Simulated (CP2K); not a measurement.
# Near-edge X-ray absorption of dimethyl sulfoxide monohydrate by TDDFT, part 3 of 3

Aim: the absorption lines of gas-phase dimethyl sulfoxide monohydrate (S L₂,₃ and O K edges), atom by atom, and how they depend on functional, basis and the core-level correction.

CP2K 2026.2; core excitations of dimethyl sulfoxide monohydrate by linear-response TDDFT with core-valence separation.

So far. Step 7 (Another functional, S L₂,₃ edge): The lowest line over the strength cut lies at 162.58 eV, against 166.35 eV (PBEh(45%), aug-cc-pVDZ). Step 8 (Another basis, S L₂,₃ edge): The lowest line over the strength cut lies at 165.66 eV, against 166.35 eV (PBEh(45%), aug-cc-pVDZ).

## (9) Another functional, O K edge

Level of this step: core excitations by linear-response TDDFT with core-valence separation, all-electron GAPW, PBE (CP2K).

Changed: functional from PBEh(45%) to PBE.

run.inp

```
&GLOBAL
  PROJECT mol
  RUN_TYPE ENERGY
  PRINT_LEVEL LOW
  PREFERRED_DIAG_LIBRARY SCALAPACK
&END GLOBAL
&FORCE_EVAL
  &DFT
    BASIS_SET_FILE_NAME EMSL_BASIS_SETS
    POTENTIAL_FILE_NAME POTENTIAL
    AUTO_BASIS RI_XAS MEDIUM
    CHARGE 0
    &MGRID
      CUTOFF 300
      REL_CUTOFF 50
      NGRIDS 5
    &END MGRID
    &QS
      METHOD GAPW
    &END QS
    &POISSON
      PERIODIC NONE
      PSOLVER WAVELET
    &END POISSON
    &SCF
      SCF_GUESS ATOMIC
      EPS_SCF 1.0E-07
      MAX_SCF 60
    &END SCF
    &XC
      &XC_FUNCTIONAL
        &PBE
        &END PBE
      &END XC_FUNCTIONAL
    &END XC
    &XAS_TDP
      &DONOR_STATES
        DEFINE_EXCITED BY_INDEX
        ATOM_LIST 4 5
        STATE_TYPES 1s 1s
        N_SEARCH 9
        LOCALIZE
      &END DONOR_STATES
      TAMM_DANCOFF T
      N_EXCITED 24
      GRID O 150 200
      &KERNEL
        RI_REGION 3
        &XC_FUNCTIONAL
          &PBE
          &END PBE
        &END XC_FUNCTIONAL
      &END KERNEL
    &END XAS_TDP
    &LOCALIZE
    &END LOCALIZE
  &END DFT
  &SUBSYS
    &CELL
      ABC 13 13 13
      PERIODIC NONE
    &END CELL
    &TOPOLOGY
      &CENTER_COORDINATES
      &END CENTER_COORDINATES
    &END TOPOLOGY
    &COORD
      C     1.667398   -0.223748   -0.091030
      S     0.251769   -1.138716    0.586791
      C    -0.728922   -1.174460   -0.941418
      O    -0.458690   -0.204211    1.533393
      O    -1.193451    2.280341    0.697131
      H     2.364758   -0.065025    0.739619
      H     2.148198   -0.833239   -0.867686
      H     1.324462    0.739460   -0.490574
      H    -0.913379   -0.144989   -1.275532
      H    -1.674803   -1.669872   -0.694395
      H    -0.190015   -1.754781   -1.701712
      H    -1.628855    2.782285    1.402899
      H    -0.968469    1.406956    1.102515
    &END COORD
    &KIND C
      BASIS_SET aug-cc-pVDZ
      POTENTIAL ALL
    &END KIND
    &KIND S
      BASIS_SET aug-cc-pVDZ
      POTENTIAL ALL
    &END KIND
    &KIND O
      BASIS_SET aug-cc-pVDZ
      POTENTIAL ALL
    &END KIND
    &KIND H
      BASIS_SET aug-cc-pVDZ
      POTENTIAL ALL
    &END KIND
  &END SUBSYS
&END FORCE_EVAL
```

Started as:

```bash
$ OMP_NUM_THREADS=2 cp2k.psmp -i run.inp -o run.out
```

Numbers of over 12 decimals in the logs are rounded to 6 here.

What it wrote:

```text
 [... SCF ...]
 Total energy:                                              -629.226987
 [...]
  # Start of calculations for donor state of type 1s for atom   4 of kind O
    The following localized MO(s) have been associated with the donor state(s)
    based on the overlap with the components of a minimal STO basis:
                                             Spin   MO index     overlap(sum)
                                                1          2          0.99627
[...]
Mulliken population analysis retricted to the associated MO(s) yields:
                                                  Spin  MO index     charge
                                                     1         3      0.997
    Calculations done:
    First singlet XAS excitation energy (eV):                509.044906
  !===========================================================================!
  !     End of TDDFPT driven X-rays absorption spectroscopy calculations      !
  !===========================================================================!
 ENERGY| Total FORCE_EVAL ( QS ) energy [hartree]           -629.226987
```

Wall time 42 s (2 threads of Arm Neoverse V2, shared host); peak memory 1.2 GiB.

Against PBEh(45%) in aug-cc-pVDZ, the leading lines move by -18.96 eV (O4, to 509.78) and -19.02 eV (O5, to 510.45); the strength of O4's goes from 0.0362 to 0.0047, so the two may not be the same state. The next line of O4 over the strength cut lies 0.24 eV higher, against 1.14.

## (10) Another basis, O K edge

Changed: basis from aug-cc-pVDZ to 6-31G*.

run.inp

```
&GLOBAL
  PROJECT mol
  RUN_TYPE ENERGY
  PRINT_LEVEL LOW
  PREFERRED_DIAG_LIBRARY SCALAPACK
&END GLOBAL
&FORCE_EVAL
  &DFT
    BASIS_SET_FILE_NAME EMSL_BASIS_SETS
    POTENTIAL_FILE_NAME POTENTIAL
    AUTO_BASIS RI_XAS MEDIUM
    CHARGE 0
    &MGRID
      CUTOFF 300
      REL_CUTOFF 50
      NGRIDS 5
    &END MGRID
    &QS
      METHOD GAPW
    &END QS
    &POISSON
      PERIODIC NONE
      PSOLVER WAVELET
    &END POISSON
    &SCF
      SCF_GUESS ATOMIC
      EPS_SCF 1.0E-07
      MAX_SCF 60
    &END SCF
    &XC
      &XC_FUNCTIONAL
        &HYB_GGA_XC_PBEH
          _BETA 0.45
        &END HYB_GGA_XC_PBEH
      &END XC_FUNCTIONAL
      &HF
        FRACTION 0.45
        &MEMORY
          MAX_MEMORY 4800
        &END MEMORY
      &END HF
    &END XC
    &XAS_TDP
      &DONOR_STATES
        DEFINE_EXCITED BY_INDEX
        ATOM_LIST 4 5
        STATE_TYPES 1s 1s
        N_SEARCH 9
        LOCALIZE
      &END DONOR_STATES
      TAMM_DANCOFF T
      N_EXCITED 24
      GRID O 150 200
      &KERNEL
        RI_REGION 3
        &XC_FUNCTIONAL
          &HYB_GGA_XC_PBEH
            _BETA 0.45
          &END HYB_GGA_XC_PBEH
        &END XC_FUNCTIONAL
        &EXACT_EXCHANGE
          FRACTION 0.45
        &END EXACT_EXCHANGE
      &END KERNEL
    &END XAS_TDP
    &LOCALIZE
    &END LOCALIZE
  &END DFT
  &SUBSYS
    &CELL
      ABC 13 13 13
      PERIODIC NONE
    &END CELL
    &TOPOLOGY
      &CENTER_COORDINATES
      &END CENTER_COORDINATES
    &END TOPOLOGY
    &COORD
      C     1.667398   -0.223748   -0.091030
      S     0.251769   -1.138716    0.586791
      C    -0.728922   -1.174460   -0.941418
      O    -0.458690   -0.204211    1.533393
      O    -1.193451    2.280341    0.697131
      H     2.364758   -0.065025    0.739619
      H     2.148198   -0.833239   -0.867686
      H     1.324462    0.739460   -0.490574
      H    -0.913379   -0.144989   -1.275532
      H    -1.674803   -1.669872   -0.694395
      H    -0.190015   -1.754781   -1.701712
      H    -1.628855    2.782285    1.402899
      H    -0.968469    1.406956    1.102515
    &END COORD
    &KIND C
      BASIS_SET 6-31G*
      POTENTIAL ALL
    &END KIND
    &KIND S
      BASIS_SET 6-31G*
      POTENTIAL ALL
    &END KIND
    &KIND O
      BASIS_SET 6-31G*
      POTENTIAL ALL
    &END KIND
    &KIND H
      BASIS_SET 6-31G*
      POTENTIAL ALL
    &END KIND
  &END SUBSYS
&END FORCE_EVAL
```

What it wrote:

```text
 [... SCF ...]
 Total energy:                                              -629.229196
 [...]
  # Start of calculations for donor state of type 1s for atom   4 of kind O
    The following localized MO(s) have been associated with the donor state(s)
    based on the overlap with the components of a minimal STO basis:
                                             Spin   MO index     overlap(sum)
                                                1          2          0.99879
[...]
Mulliken population analysis retricted to the associated MO(s) yields:
                                                  Spin  MO index     charge
                                                     1         3      0.999
    Calculations done:
    First singlet XAS excitation energy (eV):                529.981182
  !===========================================================================!
  !     End of TDDFPT driven X-rays absorption spectroscopy calculations      !
  !===========================================================================!
 ENERGY| Total FORCE_EVAL ( QS ) energy [hartree]           -629.229196
```

Run time: 37 s. Hardware: 2 threads; peak memory 1.2 GiB.

Against PBEh(45%) in aug-cc-pVDZ, the leading lines move by -0.05 eV (O4, to 528.69) and +0.51 eV (O5, to 529.98). The next line of O4 over the strength cut lies 1.21 eV higher, against 1.14.

| atom | energy (eV) | states | strength, one atom |
| --- | --- | --- | --- |
| O4 (bonded to S, takes 1 H bond) | 528.69 | 1 | 0.0361 |
|  | 529.90 | 1 | 0.0161 |
|  | 531.91 | 1 | 0.0138 |
|  | 532.84 | 1 | 0.0046 |
| O5 (bonded to 2 H, gives 1 H bond) | 529.98 | 1 | 0.0234 |
|  | 531.10 | 1 | 0.0121 |
|  | 532.40 | 1 | 0.0049 |
|  | 533.64 | 1 | 0.0036 |

## (11) The S L₂,₃ edge level by level

```csv
level,exact exchange (%),S2 (eV)
PBE0,25,162.7
PBEh(45%),45,166.5
PBEh(45%) + GW2X,45,169.8
```

First maxima of the broadened partial spectra.

## (12) The O K edge level by level

```csv
level,exact exchange (%),O4 (eV),O5 (eV)
PBE,0,509.78,510.45
PBEh(45%),45,528.74,529.47
PBEh(45%) + GW2X,45,532.88,535.29
```

Leading lines.

## (13) Summary of results

| Item | Value |
| --- | --- |
| O 1s ionisation energy, PBEh(45%) + GW2X | O4 536.42 and O5 537.69 eV |
| S L₂,₃ edge, leading lines, PBEh(45%) + GW2X | S2 169.79 eV |
| O K edge, leading lines, PBEh(45%) + GW2X | O4 532.88 eV and O5 535.29 eV |

At the O K edge the leading line of O4 moves from 509.8 eV (PBE) to 528.7 eV (PBEh(45%)); with GW2X it lies at 532.9 eV (PBEh(45%)). At PBEh(45%) + GW2X the leading lines run from O4 (bonded to S, takes 1 H bond) to O5 (bonded to 2 H, gives 1 H bond) over 2.41 eV. Lines are vertical, at one geometry, with no vibrational structure. GW2X ionisation energies and lines can be off by 1 to 2 eV either way, and a good line position may hide errors that cancel. Rydberg lines, and the discretised continuum above threshold, depend on the basis and the box. This is one low-energy arrangement of the cluster, relaxed without a dispersion correction; others exist.

[Banner, clock and machine lines of the logs are left out without a mark of their own.]

[Logs are printed without paths, hosts, clocks, repeated set-up lines and the standing remarks that a program may print on its own settings, such as how far it seeks lower states.]

[Hosts, paths, dates, database ids (printed as entryN), source tags and the programs' standing remarks are cut or masked in the printed files.]
